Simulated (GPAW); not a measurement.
# Ir chain with two Pt atoms in line: current against bias, fitted and tested on a withheld row

System: Ir chain with two Pt atoms in line, 16 Ir and 2 Pt in the cell. Cell as run: a = 9.000, b = 9.000, c = 41.586 Å, angles 90.0, 90.0, 90.0°, 18 atoms. From the study “Ballistic transport through an Ir chain with two Pt atoms in line, from relaxation to T(E)”.

Method: GPAW LCAO, PAW setups; relaxation of the junction within the symmetry of its start, lead ends held; GPAW LCAO, PAW setups; Landauer transmission from Green's functions with principal layers (ASE), zero bias (GPAW 26.7.0). Settings shared by all rows: DZP basis, PBE, grid spacing 0.2 Å, smearing width 0.1 eV, energies (-2, 2, 0.025) eV, broadening 0.0001 eV, 1×1×2 SCF mesh, 10 k-points along the leads, period 11.5 Å, temperature 300 K. The leads kept an estimated spacing and the cell its length, so the junction may be under some tension or compression. The geometry comes from the orbital basis, which tends to overbind, and kept the symmetry of the start, so a structure of lower symmetry may lie lower. The run had no spin polarisation, so a magnetic state, which chains and small molecules with open shells often have, wasn't tested. Spin-orbit coupling is left out, which matters for the heavy atoms here. The currents use the zero-bias T(E) throughout, which holds only while the bias is small against the distance to the nearest feature.

Current through one cell, from the zero-bias transmission. not self-consistent under bias; the bias window is split evenly.

Results; the value marked ? is withheld:

```tsv
bias (V)	current (μA)
0.1	24.7
0.2	49.4
0.5	124.0
1	247.2
1.5	?
2	526.1
```

What current should the row at bias = 1.5 V hold? Fit a suitable law to the other rows.

**Law.** With a transmission fixed at zero bias and a window split evenly, the current is odd in the bias: the first term is the conductance and the next ones follow the change of the transmission across the window. In symbols, I = c1 V + c3 V³ + c5 V⁵, with current in μA.

**Fit.** Least squares on 5 rows gives c1 = 248.235, c3 = -2.5852 and c5 = 1.5722.

```tsv
bias (V)	computed	fit	computed − fit
0.1	24.7	24.82	-0.12
0.2	49.4	49.63	-0.23
0.5	124.0	123.84	0.16
1	247.2	247.22	-0.02
2	526.1	526.10	0.00
```

In this fit the linear term is a conductance of 3.2 G₀ (G₀ = 77.48 μS).

**Prediction.** At bias = 1.5 V the law predicts 375.57 μA. The computed value is 382.4 μA, 6.83 above the prediction (1.8 % of it). The row lies between fitted rows, so this is an interpolation. The miss is 51 times the rms residual of the fit, 0.13.

The run (GPAW, transmission, PBE, LCAO, Ir8Pt, 18 atoms, k-mesh 1×1×2, basis dzp, transverse mesh 1×1) took 4.6 min on 1 thread of Arm Neoverse V1, shared host.

[Logs are printed without paths, hosts, clocks, repeated set-up lines and the standing remarks that a program may print on its own settings, such as how far it seeks lower states.]

[Hosts, paths, dates, database ids (printed as entryN), source tags and the programs' standing remarks are cut or masked in the printed files.]
